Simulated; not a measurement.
**4-layer 1T-SnBrI (AA) in a perpendicular field**

Wanted: the out-of-plane response of the 4-layer 1T-SnBrI (AA). A positive field points along +c.

Main program and level: unnamed code; plane-wave DFT, PBE-D3(BJ), built-in PAW.

Most raw output is cut from this account.

## Step 1: The structure

The cell holds 12 atoms: 4 I, 4 Sn and 4 Br. Its edges and angles: a = 4.062 Å, b = 4.062 Å, c = 69.449 Å, α = 90.0°, β = 90.0°, γ = 120.0°. Regions: layer 1: 1T-SnBrI, 3 atoms (1 I, 1 Sn and 1 Br); layer 2: 1T-SnBrI, 3 atoms (1 I, 1 Sn and 1 Br); layer 3: 1T-SnBrI, 3 atoms (1 I, 1 Sn and 1 Br); layer 4: 1T-SnBrI, 3 atoms (1 I, 1 Sn and 1 Br). Vacuum lies along c.

As a file:

```cif
data_structure
_symmetry_space_group_name_H-M 'P 1'
_symmetry_Int_Tables_number 1
_cell_length_a 4.0622
_cell_length_b 4.0622
_cell_length_c 69.4495
_cell_angle_alpha 90.000
_cell_angle_beta 90.000
_cell_angle_gamma 120.000
_cell_volume 992.47
loop_
_atom_site_label
_atom_site_type_symbol
_atom_site_fract_x
_atom_site_fract_y
_atom_site_fract_z
_atom_site_occupancy
I1 I 0.66667 0.33333 0.36141 1
Sn2 Sn 0.00000 0.00000 0.38155 1
Br3 Br 0.33333 0.66667 0.39561 1
I4 I 0.66667 0.33333 0.44241 1
Sn5 Sn 0.00000 0.00000 0.46254 1
Br6 Br 0.33333 0.66667 0.47660 1
I7 I 0.66667 0.33333 0.52340 1
Sn8 Sn 0.00000 0.00000 0.54353 1
Br9 Br 0.33333 0.66667 0.55759 1
I10 I 0.66667 0.33333 0.60439 1
Sn11 Sn 0.00000 0.00000 0.62452 1
Br12 Br 0.33333 0.66667 0.63859 1
```

## Step 2: Relaxation

The starting cell is a guess, so the in-plane lattice and the atoms are relaxed first, with the slab cut off from its images along the normal.

The input, input.yaml:

```yaml
crystal:
  lattice:
    - [4.0621765, 0.0, 0.0]
    - [-2.03108825, 3.5179480437, 0.0]
    - [0.0, 0.0, 69.4494766118]
  atoms:
    - { symbol: I, position: [0.6666666667, 0.3333333333, 0.3614138108] }
    - { symbol: Sn, position: [0.0, 0.0, 0.381547673] }
    - { symbol: Br, position: [0.3333333333, 0.6666666667, 0.3956094487] }
    - { symbol: I, position: [0.6666666667, 0.3333333333, 0.4424060577] }
    - { symbol: Sn, position: [0.0, 0.0, 0.4625399199] }
    - { symbol: Br, position: [0.3333333333, 0.6666666667, 0.4766016955] }
    - { symbol: I, position: [0.6666666667, 0.3333333333, 0.5233983045] }
    - { symbol: Sn, position: [0.0, 0.0, 0.5435321667] }
    - { symbol: Br, position: [0.3333333333, 0.6666666667, 0.5575939423] }
    - { symbol: I, position: [0.6666666667, 0.3333333333, 0.6043905513] }
    - { symbol: Sn, position: [0.0, 0.0, 0.6245244135] }
    - { symbol: Br, position: [0.3333333333, 0.6666666667, 0.6385861892] }
  periodic: [true, true, false]
kpoints:
  mp_grid: { grid: [12, 12, 1] }
hamiltonian:
  xc: pbe
  dispersion: d3bj
scf:
  occupations: { method: fermi_dirac, width: 0.05 }
  convergence: { dr2_threshold: 1.0e-09 }
relax:
  f_tol: 0.004
  max_steps: 90
  cell: {}
output:
  write_potential: true
  write_density: true
  volumetric_format: npy
```

The run is started by

```
$ dft run input.yaml --threads 4 --pin off --max-ram 12288MiB --backend cpu --events-out ev --progress --plain --runs-dir out
```

Wall time 21 min (4 threads of Arm Neoverse V1, shared host); peak memory 3.3 GiB; 82 min of CPU time.

The steps of the relaxation:

| step | energy less that of the first step (eV) | largest force component (eV/Å) | volume (Å³) |
| --- | --- | --- | --- |
| 1 | 0.0000 | 5.2888 | 992.47 |
| 2 | -8.2541 | 2.9928 | 1043.81 |
| 3 | -11.9026 | 1.5949 | 1092.23 |
| 4 | -13.3187 | 0.6503 | 1145.66 |
| 5 | -13.8222 | 0.2476 | 1197.24 |
| 6 | -13.9799 | 0.1107 | 1220.92 |
| 7 | -14.0614 | 0.0635 | 1217.39 |
| 8 | -14.1218 | 0.0497 | 1207.49 |
| 9 | -14.1683 | 0.0359 | 1194.43 |
| 10 | -14.2015 | 0.0217 | 1181.11 |
| 11 | -14.2222 | 0.0140 | 1169.17 |
| 12 | -14.2306 | 0.0143 | 1159.42 |
| 13 | -14.2307 | 0.0254 | 1160.90 |
| 14 | -14.2309 | 0.0011 | 1160.45 |
| 15* | -14.2396 | 0.0012 | 1160.45 |

Relaxation steps marked * repeat the geometry before them on a plane-wave basis chosen anew for their cell, so energy and pressure can jump there.

Forces are held to the 6 operations that the run works with; a distortion that breaks them can't arise in this run.

| cell as run | before | after | change |
| --- | --- | --- | --- |
| a (Å) | 4.062 | 4.393 | +8.1 % |
| b (Å) | 4.062 | 4.393 | +8.1 % |

The atoms that moved most (Å, along periodic axes as changes of fractional coordinates times the final cell, across vacuum about the mean position):

| atom | dx | dy | dz | length |
| --- | --- | --- | --- | --- |
| Br12 | 0.000 | 0.000 | 2.155 | 2.155 |
| I1 | 0.000 | 0.000 | -2.116 | 2.116 |
| Sn2 | 0.000 | 0.000 | -1.581 | 1.581 |
| Sn11 | 0.000 | 0.000 | 1.511 | 1.511 |
| Br9 | 0.000 | 0.000 | 1.110 | 1.110 |
| I4 | 0.000 | 0.000 | -1.075 | 1.075 |
| I10 | 0.000 | 0.000 | 0.979 | 0.979 |
| Br3 | 0.000 | 0.000 | -0.945 | 0.945 |

The lattice constant a goes from 4.062 to 4.393 Å.

## Step 3: Single point, field 0, start network

A sawtooth potential applies the field, turning back in the middle of the vacuum. With the dipole correction the typed value is the field outside the slab. The induced dipole is small, so the SCF threshold is tight.

The cell differs from the one that the last finished run ended in (c 69.449 → 41.520 Å).

The input, input.yaml:

```yaml
crystal:
  lattice:
    - [4.3925068563, 0.0, 0.0]
    - [-2.1962534281, 3.8040225238, 0.0]
    - [0.0, 0.0, 41.5200721997]
  atoms:
    - { symbol: I, position: [0.6666666667, 0.3333333333, 0.2167626288] }
    - { symbol: Sn, position: [0.0, 0.0, 0.2633077156] }
    - { symbol: Br, position: [0.3333333333, 0.6666666667, 0.3021545674] }
    - { symbol: I, position: [0.6666666667, 0.3333333333, 0.3772918353] }
    - { symbol: Sn, position: [0.0, 0.0, 0.423682445] }
    - { symbol: Br, position: [0.3333333333, 0.6666666667, 0.4624797062] }
    - { symbol: I, position: [0.6666666667, 0.3333333333, 0.5374029112] }
    - { symbol: Sn, position: [0.0, 0.0, 0.5837881102] }
    - { symbol: Br, position: [0.3333333333, 0.6666666667, 0.6225896487] }
    - { symbol: I, position: [0.6666666667, 0.3333333333, 0.6977222566] }
    - { symbol: Sn, position: [0.0, 0.0, 0.7442114378] }
    - { symbol: Br, position: [0.3333333333, 0.6666666667, 0.7832373712] }
kpoints:
  mp_grid: { grid: [12, 12, 1] }
  band_path:
    path: [[0, 0, 0], [0.5, 0, 0], [0.33333333, 0.33333333, 0], [0, 0, 0]]
    npoints: 16
hamiltonian:
  xc: pbe
  dispersion: d3bj
scf:
  occupations: { method: fermi_dirac, width: 0.05 }
  convergence: { dr2_threshold: 1.0e-10 }
efield:
  axis: 3
  dipole_correction: true
  ramp_position: 0.97
  ramp_width: 0.06
  amplitude: 0
output:
  dos: { projected: true, e_range: [-6, 5] }
  bader: true
  write_potential: true
  write_density: true
  volumetric_format: npy
  elf: true
```

The job ended after 2.5 min (4 threads; peak memory 2.9 GiB; 9.8 min of CPU time).

This step gave:

- dipole along the normal: -0.1018 e·Å
- gap along the path: 1.436 eV
- smallest direct gap along the path: 1.558 eV
- step between the vacuum levels: 1.102 eV
- ionisation energy, upper face: 6.327 eV
- electron affinity, upper face: 4.891 eV
- ionisation energy, lower face: 5.225 eV
- gap, the smaller of path and mesh: 1.436 eV

Running mean over a fixed 2.7 Å (it still follows the layers) of the planar mean; the ramp of the sawtooth is left out. Table of electron's electrostatic potential energy less the Fermi level by z:

z (Å), electron's electrostatic potential energy less the Fermi level (eV) and a bar from the least value:
```
        4       4.42 ##########################
        5       4.42 ##########################
        6       4.37 ##########################
        7       3.57 #######################
        8       1.46 ################
        9      -0.87 ########
       10      -1.79 #####
       11      -2.61 ##
       12      -3.14 
       13      -1.21 #######
       14       0.88 ##############
       15       0.75 #############
       16      -1.27 ######
       17      -1.72 #####
       18      -2.90 #
       19      -2.35 ###
       20      -0.21 ##########
       21       1.63 #################
       22       0.29 ############
       23      -1.21 #######
       24      -1.71 #####
       25      -2.87 #
       26      -1.39 ######
       27       0.81 ##############
       28       1.83 #################
       29      -0.17 ##########
       30      -1.01 #######
       31      -1.82 #####
       32      -2.25 ###
       33      -0.16 ##########
       34       3.38 #######################
       35       5.40 ##############################
       36       5.52 ##############################
       37       5.52 ##############################
       38       5.52 ##############################
```

The density of states has structure finer than the step of the table below, so its rows give means over 0.25 eV, whole bins alone (the curve runs from -6 to 2.63 eV). Peaks (eV: height): -4.400: 20.8, -3.110: 30.5, -2.610: 20.3, -2.550: 26.5, -2.470: 20.9, -2.250: 20.7, 2.270: 24.8.

Density of states against energy, zero at the Fermi level of the run, which the smearing sets inside the gap; means over each step:

| energy (eV) | density of states (states/eV a cell) |
| --- | --- |
| -5.50 | 0 |
| -5.25 | 0.0685 |
| -5.00 | 3.13 |
| -4.75 | 5.21 |
| -4.50 | 8.76 |
| -4.25 | 10.1 |
| -4.00 | 14.6 |
| -3.75 | 15.3 |
| -3.50 | 14.1 |
| -3.25 | 15.4 |
| -3.00 | 15.8 |
| -2.75 | 14.5 |
| -2.50 | 16.8 |
| -2.25 | 13.0 |
| -2.00 | 10.9 |
| -1.75 | 9.72 |
| -1.50 | 6.83 |
| -1.25 | 7.72 |
| -1.00 | 5.32 |
| -0.75 | 2.80 |
| -0.50 | 0 |
| -0.25 | 0 |
| 0.00 | 0 |
| 0.25 | 0 |
| 0.50 | 1.7e-4 |
| 0.75 | 0.213 |
| 1.00 | 0.779 |
| 1.25 | 3.13 |
| 1.50 | 4.76 |
| 1.75 | 9.41 |
| 2.00 | 11.2 |
| 2.25 | 15.2 |
| 2.50 | 16.4 |

Projected DOS per atom over height of the atomic layer and energy from the Fermi level. Layers: I Sn Br I Sn Br I Sn Br I Sn Br from below.

Ten even steps from '0' (0.00 states/eV) to '9' (3.77 states/eV), each cell a mean:
```
171191160150
171160150030
161040020000
040010000000
000000000000
000000000000
000000000000
000000000000
000000000211
000000322312
101423101100
322000200702
000401903805
702904503205
904303215327
203215227224
216227214213
226213113111
113123101000
112000000000
000000000000
000000000000
```
Columns: height of the atomic layer (Å) from 9 to 32.5 (not evenly spaced); rows upwards: energy from the Fermi level (eV) from -5.96 to 2.59.

Electronic bands along the path, in eV, zero at the Fermi level of the run, which the smearing sets inside the gap:

| point | band 73 | band 74 | band 75 | band 76 | band 77 | band 78 | band 79 | band 80 |
| --- | --- | --- | --- | --- | --- | --- | --- | --- |
| Γ | -1.64 | -1.64 | -1.31 | -0.93 | 0.63 | 0.94 | 1.21 | 1.49 |
| halfway | -1.77 | -1.45 | -1.17 | -0.85 | 1.14 | 1.49 | 1.78 | 2.10 |
| M | -1.98 | -1.80 | -1.55 | -1.29 | 1.34 | 1.65 | 1.92 | 2.22 |
| halfway | -1.82 | -1.54 | -1.27 | -1.03 | 1.76 | 1.97 | 2.22 | 2.25 |
| K | -1.78 | -1.46 | -1.17 | -0.83 | 1.79 | 2.19 | 2.20 | 2.52 |
| halfway | -1.62 | -1.36 | -1.10 | -0.82 | 1.53 | 1.78 | 1.90 | 2.06 |
| Γ | -1.64 | -1.64 | -1.31 | -0.93 | 0.63 | 0.94 | 1.21 | 1.49 |

ELF in the ca plane at fractional y = 0.000, with atoms of Sn within 0.2 Å of it. It is the smooth field of the valence electrons, not physical close to the nuclei.

Ten even steps from '0' (0.00) to '9' (0.77), each cell a mean:
```
00000000000000000000134300244200000000134300
00000000000000000011123433443100000011123433
00000000000000002344333444432221000244433344
00000000000000124688753333224553101578763333
00000000000000246899985211247886102699985211
00000000000001257999996200268997202799997310
00000000000000247999986210258996102799996310
00000000000000136799874222235775101589874222
00000000000000013566543344322332001356543334
00000000000000000122223444432110000122223444
00000000000000000000124311343100000000124411
00000000000000000000134200144200000000134200
```
Columns run along c (16.0 Å, from fractional 0.05 to 0.43 of the cell), rows up along a (4.4 Å). Atoms in or near the plane, at fractional coordinates: Sn at (0.26, 0.00), Sn at (0.42, 0.00).

Electrostatic potential energy in the ca plane at fractional y = 0.000, with atoms of Sn within 0.2 Å of it. With pseudopotentials it is smooth inside the atoms' cores, unlike the true potential.

Ten even steps from '0' (-13 eV) to '9' (7 eV), each cell a mean:
```
99999999999999999999861299405899999999861199
99999999999999999999873012026899999999874012
99999999999999999999886411367899999999886411
99999999999999999988888766778899999988888766
99999999999999999887788888888889999987778888
99999999999999999876678888888889999876678888
99999999999999999877778888888889999877778888
99999999999999999987788877788889999988788877
99999999999999999998887543578899999998887643
99999999999999999999875100047899999999875100
99999999999999999999862067205899999999872057
99999999999999999999860499604789999999861299
```
Columns run along c (16.0 Å, from fractional 0.05 to 0.43 of the cell; values clipped at the 3rd and 97th percentile), rows up along a (4.4 Å). Atoms in or near the plane, at fractional coordinates: Sn at (0.26, 0.00), Sn at (0.42, 0.00).

Valence density in the ca plane at fractional y = 0.000, with atoms of Sn within 0.2 Å of it. It is the smooth field of the valence electrons, not physical close to the nuclei.

Values in units of 1e0 e/Å³, 7 rows by 16 columns, each cell a mean:
```
0.0 0.0 0.0 0.0 0.0 0.0 0.8 5.8 0.5 0.0 0.0 0.0 0.1 2.5 4.4 0.2
0.0 0.0 0.0 0.0 0.0 0.1 0.2 0.5 0.2 0.0 0.0 0.1 0.1 0.3 0.4 0.1
0.0 0.0 0.0 0.0 0.1 0.2 0.1 0.1 0.1 0.1 0.0 0.1 0.2 0.1 0.1 0.2
0.0 0.0 0.0 0.0 0.1 0.3 0.1 0.1 0.2 0.2 0.0 0.2 0.2 0.1 0.1 0.2
0.0 0.0 0.0 0.0 0.1 0.2 0.1 0.1 0.1 0.1 0.0 0.1 0.2 0.1 0.1 0.1
0.0 0.0 0.0 0.0 0.0 0.1 0.3 1.2 0.2 0.0 0.0 0.0 0.1 0.6 0.9 0.1
0.0 0.0 0.0 0.0 0.0 0.0 1.1 8.8 0.7 0.0 0.0 0.0 0.1 3.7 6.6 0.2
```
Columns run along c (16.0 Å, from fractional 0.09 to 0.48 of the cell), rows up along a (4.4 Å). Atoms in or near the plane, at fractional coordinates: Sn at (0.26, 0.00), Sn at (0.42, 0.00).

The gap is 1.44 eV, with the valence edge 6.33 eV and the conduction edge 4.89 eV under the upper vacuum level. Spin-orbit coupling, left out in this run, matters for the bands of elements this heavy.

## Step 4: Atoms held, field 0.1 V/Å

input.yaml, as its differences from that of step 3:

```diff
@@ -34,6 +34,4 @@
   ramp_width: 0.06
-  amplitude: 0
+  amplitude: 0.1
 output:
-  dos: { projected: true, e_range: [-6, 5] }
-  bader: true
   write_potential: true
@@ -41,2 +39 @@
   volumetric_format: npy
-  elf: true
```

Run time: 2.4 min. Hardware: 4 threads; peak memory 2.5 GiB.

The dipole is 0.0934 e·Å, 0.195 e·Å from its value without field, and the gap 1.029 eV.

## Step 5: Single point, field -0.1 V/Å

input.yaml, as its differences from that of step 4:

```diff
@@ -34,3 +34,3 @@
   ramp_width: 0.06
-  amplitude: 0.1
+  amplitude: -0.1
 output:
```

Elapsed: 2.2 min, on 4 threads; peak memory 2.5 GiB.

The dipole is -0.297 e·Å, -0.195 e·Å from its value without field, and the gap 1.822 eV.

## Step 6: Atoms held, field 0.2 V/Å

input.yaml, as its differences from that of step 5:

```diff
@@ -34,3 +34,3 @@
   ramp_width: 0.06
-  amplitude: -0.1
+  amplitude: 0.2
 output:
```

Wall time 2.1 min (4 threads); peak memory 2.5 GiB; 8.5 min of CPU time.

The dipole is 0.289 e·Å, 0.391 e·Å from its value without field, and the gap 0.628 eV.

## Step 7: Atoms held, field -0.2 V/Å

input.yaml, as its differences from that of step 6:

```diff
@@ -34,3 +34,3 @@
   ramp_width: 0.06
-  amplitude: 0.2
+  amplitude: -0.2
 output:
```

Run time: 2.1 min. Hardware: 4 threads; peak memory 2.5 GiB.

The dipole is -0.492 e·Å, -0.390 e·Å from its value without field, and the gap 2.019 eV.

## Step 8: Single point, field 0.35 V/Å

input.yaml, as its differences from that of step 7:

```diff
@@ -32,6 +32,8 @@
   dipole_correction: true
-  ramp_position: 0.97
-  ramp_width: 0.06
-  amplitude: -0.2
+  ramp_position: 0.9594
+  ramp_width: 0.0766
+  amplitude: 0.35
 output:
+  dos: { projected: true, e_range: [-6, 5] }
+  bader: true
   write_potential: true
@@ -39 +41,2 @@
   volumetric_format: npy
+  elf: true
```

The job ended after 2.5 min (4 threads; peak memory 2.9 GiB; 10 min of CPU time).

The dipole is 0.605 e·Å, 0.707 e·Å from its value without field, and the gap 0.244 eV.

## Step 9: Response, atoms held

This step: plane-wave DFT, PBE-D3(BJ), built-in PAW; response to a field along the normal, atoms held.

The dipoles give the slope, and the difference of two potentials shows where the field is screened.

This step gave:

| Quantity | Value |
| --- | --- |
| equivalent conductor thickness p/(ε₀AE) | 21.12 Å |
| distance between the outer atoms | 23.52 Å |

The dipole of the cell by applied field:

| applied field (V/Å) | dipole of the cell (e·Å) |
| --- | --- |
| -0.200 | -0.492 |
| -0.100 | -0.297 |
| 0.000 | -0.102 |
| 0.100 | 0.0934 |
| 0.200 | 0.289 |
| 0.350 | 0.605 |

Local field over the applied field, running mean. From the potentials at -0.1 and 0.1 V/Å; running mean over 2.5 Å. The local field over applied field by z:

z (Å), local field over applied field and a bar:
```
        5      0.996 ##############################
        6      0.962 #############################
        7      0.790 #######################
        8      0.462 #############
        9      0.167 ###
       10      0.076 
       11      0.081 
       12      0.143 ##
       13      0.314 ########
       14      0.404 ###########
       15      0.288 #######
       16      0.111 #
       17      0.071 
       18      0.092 #
       19      0.189 ####
       20      0.367 ##########
       21      0.382 ##########
       22      0.216 #####
       23      0.085 
       24      0.072 
       25      0.114 #
       26      0.254 ######
       27      0.400 ###########
       28      0.342 #########
       29      0.152 ###
       30      0.077 
       31      0.082 
       32      0.152 ###
       33      0.391 ##########
       34      0.716 #####################
       35      0.937 ############################
       36      0.993 ##############################
       37      0.999 ##############################
```

Electrons, planar mean, per unit field. The induced electron density by z:

| z (Å) | induced electron density (e/Å³ per V/Å) |
| --- | --- |
| 5 | 1.8e-5 |
| 6 | 1.8e-4 |
| 7 | 0.00126 |
| 8 | 0.00326 |
| 9 | 8.3e-4 |
| 10 | -2.7e-4 |
| 11 | 2.1e-4 |
| 12 | -6.6e-4 |
| 13 | -0.00171 |
| 14 | 6.5e-5 |
| 15 | 0.00192 |
| 16 | 7.0e-5 |
| 17 | -3.6e-4 |
| 18 | 4.0e-4 |
| 19 | -9.1e-4 |
| 20 | -0.00219 |
| 21 | 0.00171 |
| 22 | 0.00142 |
| 23 | 9.3e-5 |
| 24 | -2.5e-4 |
| 25 | -1.4e-4 |
| 26 | -0.00123 |
| 27 | -0.00140 |
| 28 | 0.00247 |
| 29 | 7.0e-4 |
| 30 | -2.7e-4 |
| 31 | 2.4e-4 |
| 32 | -7.2e-4 |
| 33 | -0.00206 |
| 34 | -0.00199 |
| 35 | -3.0e-4 |
| 36 | -3.0e-5 |
| 37 | -2.5e-6 |

The smaller of the gaps on the path and on the k-mesh, counted as 0 under 0.03 eV. The gap by applied field:

| applied field (V/Å) | gap (eV) |
| --- | --- |
| -0.200 | 2.02 |
| -0.100 | 1.82 |
| 0.000 | 1.44 |
| 0.100 | 1.03 |
| 0.200 | 0.628 |
| 0.350 | 0.244 |

By hand: between -0.1 and 0.1 V/Å the dipole changes by 0.3901 e·Å, a slope of 1.950 e·Å²/V. A perfect conductor of thickness t has p = ε₀AEt, so t = 180.95 × 1.950 / 16.709 = 21.12 Å (e/ε₀ = 180.95 V·Å, A in Å²).

The induced dipole is that of a conductor 21.12 Å thick.

[end of part 1 of 2]

[Logs are printed without paths, hosts, clocks, repeated set-up lines and the standing remarks that a program may print on its own settings, such as how far it seeks lower states.]

[Hosts, paths, dates, database ids (printed as entryN), source tags and the programs' standing remarks are cut or masked in the printed files.]

[Maps of the electrostatic potential energy from the program leave out the sawtooth potential of an applied field or a dipole correction, so their vacuum need not be flat; planar profiles and work functions include it.]

[The density of states shown here was stored with 400 of the rows of the run's finer table, so its peaks can read low, often by over a quarter, or be missed, and its means over a window can be off by a tenth or more.]
